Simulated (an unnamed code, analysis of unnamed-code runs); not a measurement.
**A hop of O in VPO5 (Cc), charge 0**

How high is the barrier when O changes place in VPO5 (Cc)? The case: V_O hop (2.5 Å), charge 0, in a cell of 28 host atoms with 1 O taken out.

Main program and level: unnamed code; plane-wave PAW DFT, PBEsol; nudged elastic band between two relaxed defect structures.

**1. The starting structure**

The cell holds 27 atoms: 4 V, 4 P and 19 O. Its edges and angles: a = 7.231 Å, b = 7.011 Å, c = 7.268 Å, α = 90.0°, β = 116.4°, γ = 90.0°. It derives from VPO5 (space group Cc). Nearest the centre at fractional (0.370, 0.629, 0.220): P8 at 0.88 Å, O13 at 1.27 Å, O19 at 2.15 Å, O16 at 2.20 Å, V1 at 2.60 Å, O24 at 2.73 Å, O11 at 2.92 Å, V3 at 3.05 Å.

The cell's shortest repeat is 7.0 Å.

**2. Relaxation of the start point, charge 0**

A barrier is counted from a minimum, so both ends are relaxed first. Small random displacements break the symmetry of the ideal sites, so that the defect can distort if it gains by it.

Contents of q0.start/input.yaml:

```yaml
crystal:
  lattice:
    - [7.23135353, 0.0, 0.02315873]
    - [0.0, 7.01126216, 0.0]
    - [-3.25407697, 0.0, 6.49855977]
  atoms:
    - { symbol: V, position: [0.21312114, 0.732405, 0.46333312] }
    - { symbol: V, position: [0.71312114, 0.232405, 0.46333312] }
    - { symbol: V, position: [0.21312114, 0.267595, 0.96333312] }
    - { symbol: V, position: [0.71312114, 0.767595, 0.96333312] }
    - { symbol: P, position: [0.00339034, 0.87804222, 0.75278919] }
    - { symbol: P, position: [0.50339034, 0.37804222, 0.75278919] }
    - { symbol: P, position: [0.00339034, 0.12195778, 0.25278919] }
    - { symbol: P, position: [0.50339034, 0.62195778, 0.25278919] }
    - { symbol: O, position: [0.16707507, 0.0078561, 0.91924169] }
    - { symbol: O, position: [0.66707507, 0.5078561, 0.91924169] }
    - { symbol: O, position: [0.33512309, 0.49841619, 0.58409147] }
    - { symbol: O, position: [0.83512309, 0.99841619, 0.58409147] }
    - { symbol: O, position: [0.33512309, 0.50158381, 0.08409147] }
    - { symbol: O, position: [0.83512309, 0.00158381, 0.08409147] }
    - { symbol: O, position: [0.16707507, 0.9921439, 0.41924169] }
    - { symbol: O, position: [0.66707507, 0.4921439, 0.41924169] }
    - { symbol: O, position: [0.9076997, 0.25104599, 0.35851963] }
    - { symbol: O, position: [0.11137933, 0.25251068, 0.16203188] }
    - { symbol: O, position: [0.61137933, 0.75251068, 0.16203188] }
    - { symbol: O, position: [0.11137933, 0.74748932, 0.66203188] }
    - { symbol: O, position: [0.61137933, 0.24748932, 0.66203188] }
    - { symbol: O, position: [0.4076997, 0.24895401, 0.85851963] }
    - { symbol: O, position: [0.9076997, 0.74895401, 0.85851963] }
    - { symbol: O, position: [0.01747534, 0.65899671, 0.26799302] }
    - { symbol: O, position: [0.51747534, 0.15899671, 0.26799302] }
    - { symbol: O, position: [0.01747534, 0.34100329, 0.76799302] }
    - { symbol: O, position: [0.51747534, 0.84100329, 0.76799302] }
basis:
  ecutwfc: 420
  xc_grid: 2
hamiltonian:
  xc: pbesol
kpoints:
  mp_grid: { grid: [1, 1, 1], shift: [0.25, 0.25, 0.25] }
scf:
  occupations: { method: fixed }
  max_iter: 80
output:
  forces: true
relax:
  f_tol: 0.015
  max_steps: 70
  random_displacement: { amplitude: 0.03, seed: 1245 }
```

On the command line:

```sh
$ dft run input.yaml --threads 4 --pin off --max-ram 7536MiB --backend cpu --events-out ev --progress --plain --runs-dir out
```

Numbers of over 12 decimals in the logs are rounded to 6 here.

Log:

```text
[... repeated set-up lines and file paths are left out, and long positions are rounded to six places ...]
The last accepted step is kept in <dir> (removed where the run ends without a failure and the disk answers)
Engine: dft, aarch64-unknown-linux-gnu
Pseudopotentials: kind: paw
Pseudopotential: V, paw, valence charge 13, recommended cutoff 420 eV (normal), V.paw
Pseudopotential: P, paw, valence charge 5, recommended cutoff 420 eV (normal), P.paw
Pseudopotential: O, paw, valence charge 6, recommended cutoff 420 eV (normal), O.paw
Functional definition: PBEsol
  exchange = pbesol_x
  correlation = pbesol_c
Crystal: 27 atoms, lattice volume = 330.011 Å³
Basis set: ecut = 420 eV, 6445 PW (Γ), exchange–correlation on 100×96×100 points (8 copies of the dense FFT grid, shifted against one another)
Bands: 120, of which v1, the nominal top of the filled ones, is band 93 counted from 1 (92 counted from 0)
Symmetry: 1 space group operations
k-points: 1
Non-local potential: V, projectors of the file, l = 0: 3, l = 1: 2, l = 2: 3, l = 3: 1
Non-local potential: P, projectors of the file, l = 0: 2, l = 1: 2, l = 2: 2
Non-local potential: O, projectors of the file, l = 0: 2, l = 1: 2, l = 2: 1
PAW form: soft (Blöchl's): semilocal exchange-correlation on the pseudo side does not see the compensation charge
PAW frozen core: V, regenerated for the run's functional, and the local potential with it (the file was generated under x = pbe(κ = 0.804, μ = 0.219515), c = pbe(β = 0.066725))
PAW frozen core: P, regenerated for the run's functional, and the local potential with it (the file was generated under x = pbe(κ = 0.804, μ = 0.219515), c = pbe(β = 0.066725))
PAW frozen core: O, regenerated for the run's functional, and the local potential with it (the file was generated under x = pbe(κ = 0.804, μ = 0.219515), c = pbe(β = 0.066725))
PAW one-centre angular grid: V, 590 points (default); XC on 64 Gauss nodes
PAW one-centre angular grid: P, 110 points (default); XC on 64 Gauss nodes
PAW one-centre angular grid: O, 110 points (default); XC on 64 Gauss nodes
Initial density: superposition of atomic densities (neutral atoms: chi_scale 0, normalization atom), corrected by the library's trained network
Initial wavefunctions: pseudopotential atomic-orbital guess
Functional: x = pbesol(κ = 0.804, μ = 0.123457), c = pbesol(β = 0.046)
SCF iter   1: F=—  HF=-25168.731667 eV  |F-HF|=—  |Δ(HF+E_count)|=         —  Δρ=1.78e-2  dr2=1.08e0  ethr=1.77e-3  ⟨swp⟩=5.0  Hψ=416  notcnv=0  defer=25
preconditioner: auto → Resta (q_TF=auto, 2.480 Å⁻¹)  ε∞=5.5  [insulator: Δε(μ)=0.862 eV  Ē_g=11.985 eV  n_scr=74 (ndim 8)  ℏωp=25.4 eV  f_vac=0.134  ε∞_Penn≈5.5]
SCF iter   2: F=—  HF=-25168.541803 eV  |F-HF|=—  |Δ(HF+E_count)|=   1.90e-1  Δρ=1.25e-2  dr2=5.45e-1  ethr=5.83e-4  ⟨swp⟩=2.0  Hψ=192  notcnv=0  defer=25
SCF iter   3: F=—  HF=-25168.507557 eV  |F-HF|=—  |Δ(HF+E_count)|=   3.42e-2  Δρ=8.63e-3  dr2=3.02e-1  ethr=2.93e-4  ⟨swp⟩=3.0  Hψ=166  notcnv=0  defer=21
automatic band count: iteration 3 solves 116 bands in place of 120: the levels show a gap, and the empty bands left out lie too high to hold charge; the band table lists the bands solved (type scf.n_extra_bands for more)
SCF iter   4: F=—  HF=-25168.480466 eV  |F-HF|=—  |Δ(HF+E_count)|=   2.71e-2  Δρ=3.22e-3  dr2=4.33e-2  ethr=1.63e-4  ⟨swp⟩=2.0  Hψ=112  notcnv=0  defer=21
SCF iter   5: F=—  HF=-25168.477636 eV  |F-HF|=—  |Δ(HF+E_count)|=   2.83e-3  Δρ=2.82e-3  dr2=3.94e-2  ethr=2.33e-5  ⟨swp⟩=3.0  Hψ=162  notcnv=0  defer=21
SCF iter   6: F=—  HF=-25168.474499 eV  |F-HF|=—  |Δ(HF+E_count)|=   3.14e-3  Δρ=7.81e-4  dr2=2.80e-3  ethr=2.12e-5  ⟨swp⟩=3.0  Hψ=142  notcnv=0  defer=21
SCF iter   7: F=—  HF=-25168.474445 eV  |F-HF|=—  |Δ(HF+E_count)|=   5.45e-5  Δρ=4.65e-4  dr2=9.24e-4  ethr=1.50e-6  ⟨swp⟩=3.0  Hψ=134  notcnv=0  defer=20
SCF iter   8: F=—  HF=-25168.474483 eV  |F-HF|=—  |Δ(HF+E_count)|=   3.88e-5  Δρ=2.56e-4  dr2=2.62e-4  ethr=4.97e-7  ⟨swp⟩=2.0  Hψ=142  notcnv=0  defer=21
SCF iter   9: F=—  HF=-25168.474571 eV  |F-HF|=—  |Δ(HF+E_count)|=   8.77e-5  Δρ=1.04e-4  dr2=5.15e-5  ethr=1.41e-7  ⟨swp⟩=3.0  Hψ=158  notcnv=0  defer=21
SCF iter  10: F=—  HF=-25168.474600 eV  |F-HF|=—  |Δ(HF+E_count)|=   2.87e-5  Δρ=6.86e-5  dr2=2.11e-5  ethr=2.77e-8  ⟨swp⟩=2.0  Hψ=153  notcnv=0  defer=21
SCF iter  11: F=—  HF=-25168.474606 eV  |F-HF|=—  |Δ(HF+E_count)|=   6.03e-6  Δρ=5.50e-5  dr2=1.22e-5  ethr=1.13e-8  ⟨swp⟩=3.0  Hψ=162  notcnv=0  defer=21
SCF iter  12: F=-25168.474608 eV  HF=-25168.474608 eV  |F-HF|=1.01e-7  |Δ(HF+E_count)|=   2.20e-6  Δρ=3.03e-5  dr2=3.69e-6  ethr=3.02e-9  ⟨swp⟩=3.0  Hψ=413  notcnv=0
SCF 1 converged in 12 iterations: F = -25168.474608 eV  dr2 = 3.69e-6
  greatest PAW one-centre occupation: 1.000 electrons in one spin orbital (limit 2), on the V atom at site 3 (counted from 0), in its partial waves of l = 0
relax step   1: F+E_penalty+E_count = -25168.47460811 eV  Δ(F+E_penalty+E_count) = +0.000e0 eV  max|allowed force component| = 2.299e0 eV/Å  Δτ_max = 0.0000 Å  (12 SCF iters, dr2 threshold 5.63e-6 eV, accepted)
[... the SCF cycles and remarks between the steps are left out from here to the last step ...]
relax step   2: F+E_penalty+E_count = -25168.89100464 eV  Δ(F+E_penalty+E_count) = -4.164e-1 eV  max|allowed force component| = 1.431e0 eV/Å  Δτ_max = 0.1074 Å  (9 SCF iters, dr2 threshold 1.00e-4 eV, accepted)
relax step   3: F+E_penalty+E_count = -25169.17189272 eV  Δ(F+E_penalty+E_count) = -2.809e-1 eV  max|allowed force component| = 4.371e-1 eV/Å  Δτ_max = 0.1062 Å  (9 SCF iters, dr2 threshold 1.00e-4 eV, accepted)
relax step   4: F+E_penalty+E_count = -25169.19478752 eV  Δ(F+E_penalty+E_count) = -2.289e-2 eV  max|allowed force component| = 6.799e-1 eV/Å  Δτ_max = 0.1683 Å  (10 SCF iters, dr2 threshold 1.78e-5 eV, accepted)
relax step   5: F+E_penalty+E_count = -25169.27941651 eV  Δ(F+E_penalty+E_count) = -8.463e-2 eV  max|allowed force component| = 1.903e-1 eV/Å  Δτ_max = 0.0731 Å  (7 SCF iters, dr2 threshold 4.31e-5 eV, accepted)
relax step   6: F+E_penalty+E_count = -25169.28940449 eV  Δ(F+E_penalty+E_count) = -9.988e-3 eV  max|allowed force component| = 1.190e-1 eV/Å  Δτ_max = 0.0543 Å  (8 SCF iters, dr2 threshold 2.84e-6 eV, accepted)
relax step   7: F+E_penalty+E_count = -25169.29244214 eV  Δ(F+E_penalty+E_count) = -3.038e-3 eV  max|allowed force component| = 4.371e-2 eV/Å  Δτ_max = 0.0230 Å  (8 SCF iters, dr2 threshold 1.11e-6 eV, accepted)
relax step   8: F+E_penalty+E_count = -25169.29286062 eV  Δ(F+E_penalty+E_count) = -4.185e-4 eV  max|allowed force component| = 1.799e-2 eV/Å  Δτ_max = 0.0113 Å  (8 SCF iters, dr2 threshold 2.58e-7 eV, accepted)
relax step   9: F+E_penalty+E_count = -25169.29294843 eV  Δ(F+E_penalty+E_count) = -8.781e-5 eV  max|allowed force component| = 1.694e-2 eV/Å  Δτ_max = 0.0072 Å  (8 SCF iters, accepted)
SCF iter   1: F=—  HF=-25169.293118 eV  |F-HF|=—  |Δ(HF+E_count)|=         —  Δρ=3.15e-4  dr2=1.63e-4  ethr=1.02e-6  ⟨swp⟩=3.0  Hψ=213  notcnv=0  defer=21
automatic band count: iteration 1 solves 116 bands in place of 120: the levels show a gap, and the empty bands left out lie too high to hold charge; the band table lists the bands solved (type scf.n_extra_bands for more)
SCF iter   2: F=—  HF=-25169.293070 eV  |F-HF|=—  |Δ(HF+E_count)|=   4.77e-5  Δρ=2.13e-4  dr2=1.08e-4  ethr=8.74e-8  ⟨swp⟩=2.0  Hψ=185  notcnv=0  defer=21
SCF iter   3: F=—  HF=-25169.293053 eV  |F-HF|=—  |Δ(HF+E_count)|=   1.74e-5  Δρ=1.95e-4  dr2=1.37e-4  ethr=5.78e-8  ⟨swp⟩=2.0  Hψ=182  notcnv=0  defer=21
SCF iter   4: F=—  HF=-25169.293053 eV  |F-HF|=—  |Δ(HF+E_count)|=   4.22e-7  Δρ=2.91e-5  dr2=2.46e-6  ethr=5.78e-8  ⟨swp⟩=2.0  Hψ=140  notcnv=0  defer=21
SCF iter   5: F=—  HF=-25169.293021 eV  |F-HF|=—  |Δ(HF+E_count)|=   3.19e-5  Δρ=1.89e-5  dr2=1.09e-6  ethr=1.32e-9  ⟨swp⟩=3.0  Hψ=191  notcnv=0  defer=21
SCF iter   6: F=—  HF=-25169.293021 eV  |F-HF|=—  |Δ(HF+E_count)|=   1.03e-8  Δρ=1.16e-5  dr2=4.16e-7  ethr=5.87e-10  ⟨swp⟩=2.0  Hψ=141  notcnv=0  defer=21
SCF iter   7: F=-25169.293021 eV  HF=-25169.293021 eV  |F-HF|=1.69e-8  |Δ(HF+E_count)|=   2.32e-8  Δρ=4.63e-6  dr2=5.84e-8  ethr=5.38e-11  ⟨swp⟩=4.0  Hψ=424  notcnv=0
SCF 10 converged in 7 iterations: F = -25169.293021 eV  dr2 = 5.84e-8
relax step  10: F+E_penalty+E_count = -25169.29302113 eV  Δ(F+E_penalty+E_count) = -7.270e-5 eV  max|allowed force component| = 2.902e-3 eV/Å  Δτ_max = 0.0030 Å  (7 SCF iters, accepted)
SCF converged after 7 iterations
Free energy (F): -25169.293021 eV
Harris-Foulkes:  -25169.293021 eV  (|F-HF|=1.69e-8)
Internal energy: -25169.293021 eV  (E = F + TS)
E sigma→0 (E₀):  -25169.293021 eV
Fermi energy:    4.729099 eV
--- Per-component energies (eV) ---
  E_band       = -1732.931681
  E_kinetic    = 4980.769931
  E_local      = -15548.274347  (includes V_loc(G=0)·N_el)
  E_nonlocal   = 842.211408
  E_hartree    = 6072.882250
  E_xc         = -2143.693107
  E_vxc        = -2674.398974  (∫ρ·V_xc dr)
  E_paw        = -9445.274950  (= ΣΔE_a)
  E_vpaw       = -1479.054650  (= ΣTr[D̂ρ^β])
  E_aug_tail   = 0.047407  (compensation charges beyond the density's cutoff)
  E_ewald      = -9929.415184
  E_core_change = 1.453571  (= ΣΔE_core)
  E_smearing   = -0.000000  (= −TS)
  E_closure    = -0.000000  (closes the sum)
  Σ components = -25169.293021   (vs F -25169.293021, Δ=0.00e0)
--- Forces (eV/Å), atoms counted from 1 ---
  atom   1  V     -0.00190993     0.00042911    -0.00033793
  atom   2  V     -0.00071497    -0.00099223     0.00021414
  atom   3  V     -0.00142417    -0.00187705    -0.00002251
  atom   4  V      0.00059229    -0.00029899     0.00024986
  atom   5  P      0.00202963    -0.00250383     0.00056514
  atom   6  P     -0.00070777     0.00021473    -0.00004097
  atom   7  P      0.00215381     0.00039042     0.00289687
  atom   8  P     -0.00025526     0.00089572    -0.00179907
  atom   9  O     -0.00074978     0.00001701    -0.00013003
  atom  10  O     -0.00014456     0.00150010     0.00048000
  atom  11  O     -0.00005794    -0.00024690    -0.00034525
  atom  12  O      0.00035988    -0.00019984    -0.00145048
  atom  13  O      0.00106538     0.00038906     0.00071233
  atom  14  O      0.00037475     0.00058080    -0.00110771
  atom  15  O      0.00003886     0.00102460     0.00003585
  atom  16  O      0.00018895     0.00177159     0.00067215
  atom  17  O     -0.00009220    -0.00038468     0.00028386
  atom  18  O      0.00044550     0.00091918    -0.00043936
  atom  19  O     -0.00081963    -0.00229591     0.00017984
  atom  20  O      0.00047511     0.00000046    -0.00064587
  atom  21  O      0.00260463    -0.00041391    -0.00216437
  atom  22  O     -0.00046389     0.00039915     0.00034341
  atom  23  O     -0.00075151     0.00002832    -0.00060276
  atom  24  O     -0.00049364     0.00104851     0.00103321
  atom  25  O     -0.00039476     0.00042257     0.00175385
  atom  26  O     -0.00028329    -0.00073791    -0.00052844
  atom  27  O     -0.00106834    -0.00014517     0.00004847
  max |Σ_I F_I| component: 1.46e-4 eV/Å
--- Relaxed structure (10 steps of the walk, 10 accepted, 0 SCFs on fresh bases) ---
  F+E_penalty+E_count = -25169.29302113 eV   max|allowed force component| = 2.902e-3 eV/Å
  atoms:
    - { symbol: V, position: [0.209148, 0.728288, 0.476838] }
    - { symbol: V, position: [0.716302, 0.243356, 0.461308] }
    - { symbol: V, position: [0.212866, 0.274431, 0.962880] }
    - { symbol: V, position: [0.708790, 0.765580, 0.968420] }
    - { symbol: P, position: [-0.005838, 0.883436, 0.754837] }
    - { symbol: P, position: [0.507697, 0.376749, 0.752222] }
    - { symbol: P, position: [0.012160, 0.115124, 0.254018] }
    - { symbol: P, position: [0.487315, 0.633595, 0.260784] }
    - { symbol: O, position: [0.166345, 0.008154, 0.915039] }
    - { symbol: O, position: [0.666420, 0.505532, 0.923361] }
    - { symbol: O, position: [0.347211, 0.502477, 0.576743] }
    - { symbol: O, position: [0.824204, 0.996985, 0.584599] }
    - { symbol: O, position: [0.334689, 0.501251, 0.080076] }
    - { symbol: O, position: [0.836424, -0.001678, 0.089621] }
    - { symbol: O, position: [0.189824, 0.982571, 0.406042] }
    - { symbol: O, position: [0.671954, 0.497635, 0.414811] }
    - { symbol: O, position: [0.927793, 0.236377, 0.375537] }
    - { symbol: O, position: [0.107602, 0.252618, 0.157296] }
    - { symbol: O, position: [0.597077, 0.758148, 0.157469] }
    - { symbol: O, position: [0.097381, 0.750327, 0.653367] }
    - { symbol: O, position: [0.618002, 0.247555, 0.664500] }
    - { symbol: O, position: [0.399755, 0.249541, 0.845270] }
    - { symbol: O, position: [0.908408, 0.747723, 0.864023] }
    - { symbol: O, position: [0.017363, 0.659601, 0.273386] }
    - { symbol: O, position: [0.519523, 0.174175, 0.261994] }
    - { symbol: O, position: [0.014762, 0.344239, 0.765732] }
    - { symbol: O, position: [0.513347, 0.831500, 0.763979] }
```

The job ended after 16 s (4 threads of Arm Neoverse V2, shared host; peak memory 0.53 GiB).

Step by step:

| step | energy less that of the first step (eV) | largest force component (eV/Å) |
| --- | --- | --- |
| 1 | 0.0000 | 2.2991 |
| 2 | -0.4164 | 1.4308 |
| 3 | -0.6973 | 0.4371 |
| 4 | -0.7202 | 0.6799 |
| 5 | -0.8048 | 0.1903 |
| 6 | -0.8148 | 0.1190 |
| 7 | -0.8178 | 0.0437 |
| 8 | -0.8183 | 0.0180 |
| 9 | -0.8183 | 0.0169 |
| 10 | -0.8184 | 0.0029 |

The atoms that moved most (Å, from the sites as typed, ahead of the random displacement, the mean shift of all atoms taken out):

| atom | dx | dy | dz | length |
| --- | --- | --- | --- | --- |
| O15 | 0.208 | -0.071 | -0.083 | 0.235 |
| O17 | 0.091 | -0.107 | 0.113 | 0.180 |
| P8 | -0.142 | 0.077 | 0.054 | 0.170 |
| O11 | 0.112 | 0.024 | -0.045 | 0.123 |
| V1 | -0.072 | -0.033 | 0.090 | 0.120 |
| O25 | 0.035 | 0.102 | -0.037 | 0.114 |
| O19 | -0.088 | 0.035 | -0.028 | 0.099 |
| O20 | -0.072 | 0.016 | -0.054 | 0.092 |

The relaxed structure:

```xyz
27
Lattice="7.2314 0.0000 0.0232 0.0000 7.0113 0.0000 -3.2541 0.0000 6.4986" Properties=species:S:1:pos:R:3 pbc="T T T"
V    -0.0392    5.1062    3.1036
V     3.6787    1.7062    3.0144
V    -1.5940    1.9241    6.2623
V     1.9742    5.3677    6.3098
P    -2.4985    6.1940    4.9052
P     1.2235    2.6415    4.9001
P    -0.7387    0.8072    1.6510
P     2.6753    4.4423    1.7060
O    -1.7747    0.0572    5.9503
O     1.8144    3.5444    6.0159
O     0.6340    3.5230    3.7560
O     4.0578    6.9901    3.8181
O     2.1597    3.5144    0.5281
O     5.7568   -0.0118    0.6018
O     0.0514    6.8891    2.6431
O     3.5093    3.4891    2.7112
O     5.4872    1.6573    2.4619
O     0.2663    1.7712    1.0247
O     3.8053    5.3156    1.0371
O    -1.4219    5.2607    4.2482
O     2.3067    1.7357    4.3326
O     0.1402    1.7496    5.5023
O     3.7574    5.2425    5.6359
O    -0.7641    4.6246    1.7770
O     2.9043    1.2212    1.7146
O    -2.3850    2.4135    4.9765
O     1.2261    5.8299    4.9767
```

Neighbours of O13 at the end:

| atom | distance (Å) |
| --- | --- |
| P8 | 1.586 |
| V3 | 1.834 |
| O19 | 2.492 |
| O16 | 2.567 |
| O18 | 2.621 |
| O22 | 2.639 |
| O26 | 2.661 |
| O25 | 2.687 |

Read from the output:

```yaml
free_energy: -25169.2930 eV
largest_move_from_the_ideal_geometry_of_this_structure_a_common_shift_of_the_far_atoms_taken_out: 0.2165 Å
```

The relaxation gained 0.818 eV and ended with a largest force component of 0.0029 eV/Å.

(Part 1 of 4 ends here.)

[Logs are printed without paths, hosts, clocks, repeated set-up lines and the standing remarks that a program may print on its own settings, such as how far it seeks lower states.]

[Hosts, paths, dates, database ids (printed as entryN), source tags and the programs' standing remarks are cut or masked in the printed files.]
